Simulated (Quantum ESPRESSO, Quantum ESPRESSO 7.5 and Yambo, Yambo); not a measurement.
## A GW chain in Yambo: SbSI (2H monolayer (Janus))

Aim: the G0W0 gap of SbSI (2H monolayer (Janus)) on PBE with spin-orbit coupling, step by step.

Program: Quantum ESPRESSO 7.5 and Yambo 5.3.0. Level of theory: PBE and many-body steps on it, plane waves. Results are calculated unless marked as measured.

### 1. Set-up

The cell holds 3 atoms: 1 Sb, 1 S and 1 I. Its edges and angles: a = 3.961 Å, b = 3.961 Å, c = 16.000 Å, α = 90.0°, β = 90.0°, γ = 120.0°. Vacuum lies along c.

The structure was relaxed with PBE. The runs that relaxed it are not among those shown.

### 2. Ground state

This step: Quantum ESPRESSO 7.5; DFT, PBE with spin-orbit coupling, plane waves, norm-conserving pseudopotentials.

The ground-state density comes first.

pw.in

```
&control
  calculation = 'scf'
  prefix = 'x'
  outdir = 'o'
  pseudo_dir = 'pseudo'
/
&system
  ibrav = 0
  nat = 3
  ntyp = 3
  ecutwfc = 88.0
  nbnd = 56
  force_symmorphic = .true.
  noncolin = .true.
  lspinorb = .true.
/
&electrons
  conv_thr = 1e-10
  electron_maxstep = 80
  mixing_beta = 0.5
/
ATOMIC_SPECIES
  Sb 121.76 Sb.upf
  S 32.06 S.upf
  I 126.9 I.upf
CELL_PARAMETERS angstrom
  3.9609937904 -0.0000000001 0.0000000000
  -1.9804968951 3.4303212467 0.0000000000
  0.0000000000 0.0000000000 16.0000000000
ATOMIC_POSITIONS crystal
  Sb 0.3333333333 0.6666666667 0.5167600143
  S 0.6666666667 0.3333333333 0.6090568416
  I 0.6666666667 0.3333333333 0.3741831442
K_POINTS automatic
  9 9 1 0 0 0
```

On the command line:

```sh
$ OMP_NUM_THREADS=1 mpirun -n 4 pw.x -nk 4 -in pw.in > pw.out
```

The program printed:

```text
Program PWSCF v.7.5 starts

     This program is part of the open-source Quantum ESPRESSO suite
     for quantum simulation of materials; please cite
         "P. Giannozzi et al., J. Phys.:Condens. Matter 21 395502 (2009);
         "P. Giannozzi et al., J. Phys.:Condens. Matter 29 465901 (2017);
         "P. Giannozzi et al., J. Chem. Phys. 152 154105 (2020);
     in publications or presentations arising from this work. More details at
     Message from routine setup:
     using ibrav=0 with symmetry is DISCOURAGED, use correct ibrav instead

     G-vector sticks info

     bravais-lattice index     =            0
     lattice parameter (alat)  =       7.4852  a.u.
     unit-cell volume          =    1467.0859 (a.u.)^3
     number of atoms/cell      =            3
     number of atomic types    =            3
     number of electrons       =        46.00
     number of Kohn-Sham states=           56
     kinetic-energy cutoff     =      88.0000  Ry
     charge density cutoff     =     352.0000  Ry
     scf convergence threshold =      1.0E-10
     mixing beta               =       0.5000
     number of iterations used =            8  plain     mixing
     Exchange-correlation= PBE
                           (   1   4   3   4   0   0   0)
     Non magnetic calculation with spin-orbit

     celldm(1)=   7.485193  celldm(2)=   0.000000  celldm(3)=   0.000000
     celldm(4)=   0.000000  celldm(5)=   0.000000  celldm(6)=   0.000000

     crystal axes: (cart. coord. in units of alat)
               a(1) = (   1.000000  -0.000000   0.000000 )
               a(2) = (  -0.500000   0.866025   0.000000 )
               a(3) = (   0.000000   0.000000   4.039390 )

     reciprocal axes: (cart. coord. in units 2 pi/alat)
               b(1) = (  1.000000  0.577350 -0.000000 )
               b(2) = (  0.000000  1.154701 -0.000000 )
               b(3) = ( -0.000000 -0.000000  0.247562 )
     Pseudo is Norm-conserving + core correction, Zval = 23.0
     Generated using ONCVPSP code by D. R. Hamann
     Using radial grid of 1468 points, 10 beta functions with:
     Pseudo is Norm-conserving + core correction, Zval =  6.0
     Generated using ONCVPSP code by D. R. Hamann
     Using radial grid of 1146 points, 10 beta functions with:
     Pseudo is Norm-conserving + core correction, Zval = 17.0
     Generated using ONCVPSP code by D. R. Hamann
     Using radial grid of 1210 points, 10 beta functions with:
     Sb               23.00   121.76000     Sb( 1.00)
     S                 6.00    32.06000     S ( 1.00)
     I                17.00   126.90000     I ( 1.00)

      6 Sym. Ops. (no inversion) found

   Cartesian axes

     site n.     atom                  positions (alat units)
         1        Sb     tau(   1) = (  -0.0000000   0.5773503   2.0873954  )
         2        S      tau(   2) = (   0.5000000   0.2886751   2.4602183  )
         3        I      tau(   3) = (   0.5000000   0.2886751   1.5114718  )

     number of k points=    12
                       cart. coord. in units 2pi/alat
        k(    1) = (   0.0000000   0.0000000   0.0000000), wk =   0.0123457
        k(    2) = (   0.0000000   0.1283001   0.0000000), wk =   0.0740741
        k(    3) = (   0.0000000   0.2566001   0.0000000), wk =   0.0740741
        k(    4) = (   0.0000000   0.3849002   0.0000000), wk =   0.0740741
        k(    5) = (   0.0000000   0.5132002   0.0000000), wk =   0.0740741
        k(    6) = (   0.1111111   0.1924501   0.0000000), wk =   0.0740741
        k(    7) = (   0.1111111   0.3207501   0.0000000), wk =   0.1481481
        k(    8) = (   0.1111111   0.4490502   0.0000000), wk =   0.1481481
        k(    9) = (   0.1111111   0.5773503   0.0000000), wk =   0.0740741
        k(   10) = (   0.2222222   0.3849002   0.0000000), wk =   0.0740741
        k(   11) = (   0.2222222   0.5132002   0.0000000), wk =   0.1481481
        k(   12) = (   0.3333333   0.5773503   0.0000000), wk =   0.0246914

     Dense  grid:   163741 G-vectors     FFT dimensions: (  45,  45, 192)

     Initial potential from superposition of free atoms

     starting charge      45.9993, renormalised to      46.0000
     Starting wfcs are   52 randomized atomic wfcs +    4 random wfcs

     per-process dynamical memory:   337.9 Mb

     Self-consistent Calculation

     iteration #  1     ecut=    88.00 Ry     beta= 0.50

     Threshold (ethr) on eigenvalues was too large:
     Diagonalizing with lowered threshold

     total energy              =    -776.31718362 Ry
     estimated scf accuracy    <       0.19764369 Ry

     iteration #  2     ecut=    88.00 Ry     beta= 0.50

     total energy              =    -776.32250738 Ry
     estimated scf accuracy    <       0.37863488 Ry

     iteration #  3     ecut=    88.00 Ry     beta= 0.50

     total energy              =    -776.37064669 Ry
     estimated scf accuracy    <       0.23307497 Ry

     iteration #  4     ecut=    88.00 Ry     beta= 0.50

     total energy              =    -776.39442609 Ry
     estimated scf accuracy    <       0.00710383 Ry

     iteration #  5     ecut=    88.00 Ry     beta= 0.50

     total energy              =    -776.39516463 Ry
     estimated scf accuracy    <       0.00046132 Ry

     iteration #  6     ecut=    88.00 Ry     beta= 0.50

     total energy              =    -776.39520561 Ry
     estimated scf accuracy    <       0.00003127 Ry

     iteration #  7     ecut=    88.00 Ry     beta= 0.50

     total energy              =    -776.39521102 Ry
     estimated scf accuracy    <       0.00000083 Ry

     iteration #  8     ecut=    88.00 Ry     beta= 0.50

     total energy              =    -776.39521122 Ry
     estimated scf accuracy    <       0.00000016 Ry

     iteration #  9     ecut=    88.00 Ry     beta= 0.50

     total energy              =    -776.39521125 Ry
     estimated scf accuracy    <          6.1E-09 Ry

     iteration # 10     ecut=    88.00 Ry     beta= 0.50

     total energy              =    -776.39521126 Ry
     estimated scf accuracy    <          1.2E-09 Ry

     iteration # 11     ecut=    88.00 Ry     beta= 0.50

     End of self-consistent calculation

          k = 0.0000 0.0000 0.0000 ( 20491 PWs)   bands (ev):

  -144.7597-144.7597-103.7119-103.7119 -95.1337 -95.1337 -95.1187 -95.1187
   -45.3619 -45.3619 -45.3394 -45.3394 -43.6518 -43.6518 -43.6408 -43.6408
   -43.6223 -43.6223 -30.2957 -30.2957 -30.2705 -30.2705 -29.0618 -29.0618
   -29.0332 -29.0332 -29.0296 -29.0296 -13.6590 -13.6590 -12.3880 -12.3880
    -8.0295  -8.0295  -2.6546  -2.6546  -2.1154  -2.1154  -1.9965  -1.9965
    -1.1456  -1.1456  -0.5916  -0.5916   0.0449   0.0449   1.3306   1.3306
     2.0019   2.0019   2.1567   2.1567   5.0159   5.0159   5.5794   5.5794

          k = 0.0000 0.1283 0.0000 ( 20441 PWs)   bands (ev):

  -144.7597-144.7597-103.7119-103.7119 -95.1337 -95.1337 -95.1187 -95.1187
   -45.3619 -45.3619 -45.3394 -45.3394 -43.6517 -43.6517 -43.6408 -43.6408
   -43.6222 -43.6222 -30.2952 -30.2952 -30.2706 -30.2702 -29.0611 -29.0610
   -29.0334 -29.0334 -29.0295 -29.0291 -13.5564 -13.5526 -12.3201 -12.3191
    -8.0800  -8.0729  -3.1411  -2.9518  -2.4867  -2.2473  -2.1789  -2.1469
[...]
k = 0.0000 0.2566 0.0000 ( 20435 PWs)   bands (ev):

  -144.7597-144.7597-103.7119-103.7119 -95.1337 -95.1337 -95.1187 -95.1187
[...]
-43.6219 -43.6219 -30.2942 -30.2942 -30.2706 -30.2701 -29.0595 -29.0594
   -29.0340 -29.0340 -29.0288 -29.0283 -13.2626 -13.2558 -12.1368 -12.1353
    -8.2808  -8.2701  -3.9239  -3.7848  -2.8059  -2.6249  -2.5348  -2.5103
    -1.9615  -1.5374  -0.9345  -0.6366  -0.4840  -0.4501   1.3389   1.4223
     2.2860   2.3553   2.7656   2.7971   5.3796   5.3809   5.9081   5.9241

          k = 0.0000 0.3849 0.0000 ( 20422 PWs)   bands (ev):

     [... further k-points ...]

     highest occupied, lowest unoccupied level (ev):     0.0449    0.9067

!    total energy              =    -776.39521126 Ry
     estimated scf accuracy    <          4.5E-11 Ry

     The total energy is the sum of the following terms:
     one-electron contribution =   -1807.87133732 Ry
     hartree contribution      =     887.45842171 Ry
     xc contribution           =    -136.76814870 Ry
     ewald contribution        =     280.78585306 Ry

     convergence has been achieved in  11 iterations

     XML data file, charge density, pseudopotentials, collected wavefunctions

=------------------------------------------------------------------------------=
   JOB DONE.
=------------------------------------------------------------------------------=
```

Elapsed: 2.1 min, on 4 MPI ranks of Arm Neoverse V2, shared host; peak memory 2.2 GiB; 8.5 min of CPU time.

This step gave:

- total energy: -10563.3950 eV
- gap: 0.8619 eV
- k of the valence top: 0, 0, 0
- k of the conduction bottom: 0, 0.4444, 0
- least direct gap: 1.286 eV

The gap is indirect, with the least direct gap 0.42 eV higher.

### 3. Bands along the symmetry lines

Levels along a band path, at the cheap level, show where the edges lie and whether the meshes to come will hold them.

pw.in

```
&control
  calculation = 'bands'
  prefix = 'x'
  outdir = 'o'
  pseudo_dir = 'pseudo'
/
&system
  ibrav = 0
  nat = 3
  ntyp = 3
  ecutwfc = 88.0
  nbnd = 58
  force_symmorphic = .true.
  noncolin = .true.
  lspinorb = .true.
/
&electrons
  conv_thr = 1e-9
  electron_maxstep = 80
  diago_full_acc = .true.
  diago_thr_init = 5e-6
/
ATOMIC_SPECIES
  Sb 121.76 Sb.upf
  S 32.06 S.upf
  I 126.9 I.upf
CELL_PARAMETERS angstrom
  3.9609937904 -0.0000000001 0.0000000000
  -1.9804968951 3.4303212467 0.0000000000
  0.0000000000 0.0000000000 16.0000000000
ATOMIC_POSITIONS crystal
  Sb 0.3333333333 0.6666666667 0.5167600143
  S 0.6666666667 0.3333333333 0.6090568416
  I 0.6666666667 0.3333333333 0.3741831442
K_POINTS crystal
  25
  0.00000000 0.00000000 0.00000000 1
  0.06250000 0.00000000 0.00000000 1
  0.12500000 0.00000000 0.00000000 1
  0.18750000 0.00000000 0.00000000 1
  0.25000000 0.00000000 0.00000000 1
  0.31250000 0.00000000 0.00000000 1
  0.37500000 0.00000000 0.00000000 1
  0.43750000 0.00000000 0.00000000 1
  0.50000000 0.00000000 0.00000000 1
  0.47916667 0.04166667 0.00000000 1
  0.45833333 0.08333333 0.00000000 1
  0.43750000 0.12500000 0.00000000 1
  0.41666666 0.16666666 0.00000000 1
  0.39583333 0.20833333 0.00000000 1
  0.37500000 0.25000000 0.00000000 1
  0.35416666 0.29166666 0.00000000 1
  0.33333333 0.33333333 0.00000000 1
  0.29166666 0.29166666 0.00000000 1
  0.25000000 0.25000000 0.00000000 1
  0.20833333 0.20833333 0.00000000 1
  0.16666666 0.16666666 0.00000000 1
  0.12500000 0.12500000 0.00000000 1
  0.08333333 0.08333333 0.00000000 1
  0.04166667 0.04166667 0.00000000 1
  0.00000000 0.00000000 0.00000000 1
```

The program printed:

```text
[banner, memory and clock lines left out]
Program PWSCF v.7.5 starts

     Atomic positions and unit cell read from directory:
     o/x.save/

     Message from routine setup:
     using ibrav=0 with symmetry is DISCOURAGED, use correct ibrav instead

     G-vector sticks info

     bravais-lattice index     =            0
     lattice parameter (alat)  =       7.4852  a.u.
     unit-cell volume          =    1467.0859 (a.u.)^3
     number of atoms/cell      =            3
     number of atomic types    =            3
     number of electrons       =        46.00
     number of Kohn-Sham states=           58
     kinetic-energy cutoff     =      88.0000  Ry
     charge density cutoff     =     352.0000  Ry
     Exchange-correlation= PBE
                           (   1   4   3   4   0   0   0)
     Non magnetic calculation with spin-orbit

     celldm(1)=   7.485193  celldm(2)=   0.000000  celldm(3)=   0.000000
     celldm(4)=   0.000000  celldm(5)=   0.000000  celldm(6)=   0.000000

     crystal axes: (cart. coord. in units of alat)
               a(1) = (   1.000000  -0.000000   0.000000 )
               a(2) = (  -0.500000   0.866025   0.000000 )
               a(3) = (   0.000000   0.000000   4.039390 )

     reciprocal axes: (cart. coord. in units 2 pi/alat)
               b(1) = (  1.000000  0.577350 -0.000000 )
               b(2) = (  0.000000  1.154701 -0.000000 )
               b(3) = ( -0.000000 -0.000000  0.247562 )
     Pseudo is Norm-conserving + core correction, Zval = 23.0
     Generated using ONCVPSP code by D. R. Hamann
     Using radial grid of 1468 points, 10 beta functions with:
     Pseudo is Norm-conserving + core correction, Zval =  6.0
     Generated using ONCVPSP code by D. R. Hamann
     Using radial grid of 1146 points, 10 beta functions with:
     Pseudo is Norm-conserving + core correction, Zval = 17.0
     Generated using ONCVPSP code by D. R. Hamann
     Using radial grid of 1210 points, 10 beta functions with:
     Sb               23.00   121.76000     Sb( 1.00)
     S                 6.00    32.06000     S ( 1.00)
     I                17.00   126.90000     I ( 1.00)

      6 Sym. Ops. (no inversion) found

   Cartesian axes

     site n.     atom                  positions (alat units)
         1        Sb     tau(   1) = (  -0.0000000   0.5773503   2.0873954  )
         2        S      tau(   2) = (   0.5000000   0.2886751   2.4602183  )
         3        I      tau(   3) = (   0.5000000   0.2886751   1.5114718  )

     number of k points=    25
                       cart. coord. in units 2pi/alat
        k(    1) = (   0.0000000   0.0000000   0.0000000), wk =   0.0400000
        k(    2) = (   0.0625000   0.0360844   0.0000000), wk =   0.0400000
        k(    3) = (   0.1250000   0.0721688   0.0000000), wk =   0.0400000
[...]
[... 13 further rows ...]
        k(   24) = (   0.0416667   0.0721688   0.0000000), wk =   0.0400000
        k(   25) = (   0.0000000   0.0000000   0.0000000), wk =   0.0400000

     Dense  grid:   163741 G-vectors     FFT dimensions: (  45,  45, 192)

     The potential is recalculated from file :
     o/x.save/charge-density

     Starting wfcs are   52 randomized atomic wfcs +    6 random wfcs

     Band Structure Calculation

     End of band structure calculation

          k = 0.0000 0.0000 0.0000 ( 20491 PWs)   bands (ev):

  -144.7597-144.7597-103.7120-103.7120 -95.1338 -95.1338 -95.1187 -95.1187
   -45.3619 -45.3619 -45.3394 -45.3394 -43.6517 -43.6517 -43.6408 -43.6408
   -43.6222 -43.6222 -30.2958 -30.2958 -30.2706 -30.2706 -29.0619 -29.0619
   -29.0333 -29.0333 -29.0297 -29.0297 -13.6591 -13.6591 -12.3879 -12.3879
[...]
6.1073   6.1073

          k = 0.0625 0.0361 0.0000 ( 20463 PWs)   bands (ev):

  -144.7597-144.7597-103.7120-103.7120 -95.1338 -95.1338 -95.1187 -95.1187
[...]
6.2042   6.2185

          k = 0.1250 0.0722 0.0000 ( 20433 PWs)   bands (ev):

  -144.7597-144.7597-103.7120-103.7120 -95.1338 -95.1338 -95.1187 -95.1187
[...]
6.4388   6.4602

[...]
k = 0.0417 0.0722 0.0000 ( 20443 PWs)   bands (ev):

  -144.7597-144.7597-103.7120-103.7120 -95.1338 -95.1338 -95.1187 -95.1187
[...]
6.2366   6.2525

          k = 0.0000 0.0000 0.0000 ( 20491 PWs)   bands (ev):

  -144.7597-144.7597-103.7120-103.7120 -95.1338 -95.1338 -95.1187 -95.1187
[...]
-1.1457  -1.1457  -0.5916  -0.5916   0.0449   0.0449   1.3306   1.3306
     2.0019   2.0019   2.1567   2.1567   5.0159   5.0159   5.5794   5.5794
     6.1073   6.1073

     XML data file, pseudopotentials, collected wavefunctions
```

The job ended after 86 s (4 MPI ranks; peak memory 1.4 GiB; 5.7 min of CPU time).

Numbers from this step:

```
gap                        : 0.8346 eV
k of the valence top       : 0, 0, 0
k of the conduction bottom : 0.5, 0, 0
least direct gap           : 1.286 eV
```

The gap is 0.835 eV, −0.027 eV from the run before at this level.

Electronic bands along the path, in eV, zero at the top of the highest filled band:

| point | band 43 | band 44 | band 45 | band 46 | band 47 | band 48 | band 49 | band 50 |
| --- | --- | --- | --- | --- | --- | --- | --- | --- |
| Γ | -0.64 | -0.64 | 0.00 | 0.00 | 1.29 | 1.29 | 1.96 | 1.96 |
| halfway | -1.06 | -0.77 | -0.62 | -0.59 | 1.26 | 1.33 | 2.30 | 2.37 |
| M | -1.36 | -1.36 | -0.98 | -0.98 | 0.83 | 0.83 | 2.42 | 2.42 |
| halfway | -1.57 | -1.22 | -1.06 | -0.94 | 1.27 | 1.32 | 2.25 | 2.56 |
| K | -1.50 | -1.20 | -0.97 | -0.91 | 1.11 | 1.20 | 2.88 | 3.20 |
| halfway | -1.38 | -1.13 | -0.58 | -0.33 | 1.65 | 1.73 | 1.88 | 2.04 |
| Γ | -0.64 | -0.64 | 0.00 | 0.00 | 1.29 | 1.29 | 1.96 | 1.96 |

(Part 1 of 3 ends here.)

[Paths, hosts, dates, memory and timing lines, banners, echoed tables and standing remarks are left out of the program output.]

[Logs are printed without paths, hosts, clocks, repeated set-up lines and the standing remarks that a program may print on its own settings, such as how far it seeks lower states.]

[Runs of the session that timed out or met a known fault of the program may be left out.]

[Hosts, paths, dates, database ids (printed as entryN), source tags and the programs' standing remarks are cut or masked in the printed files.]
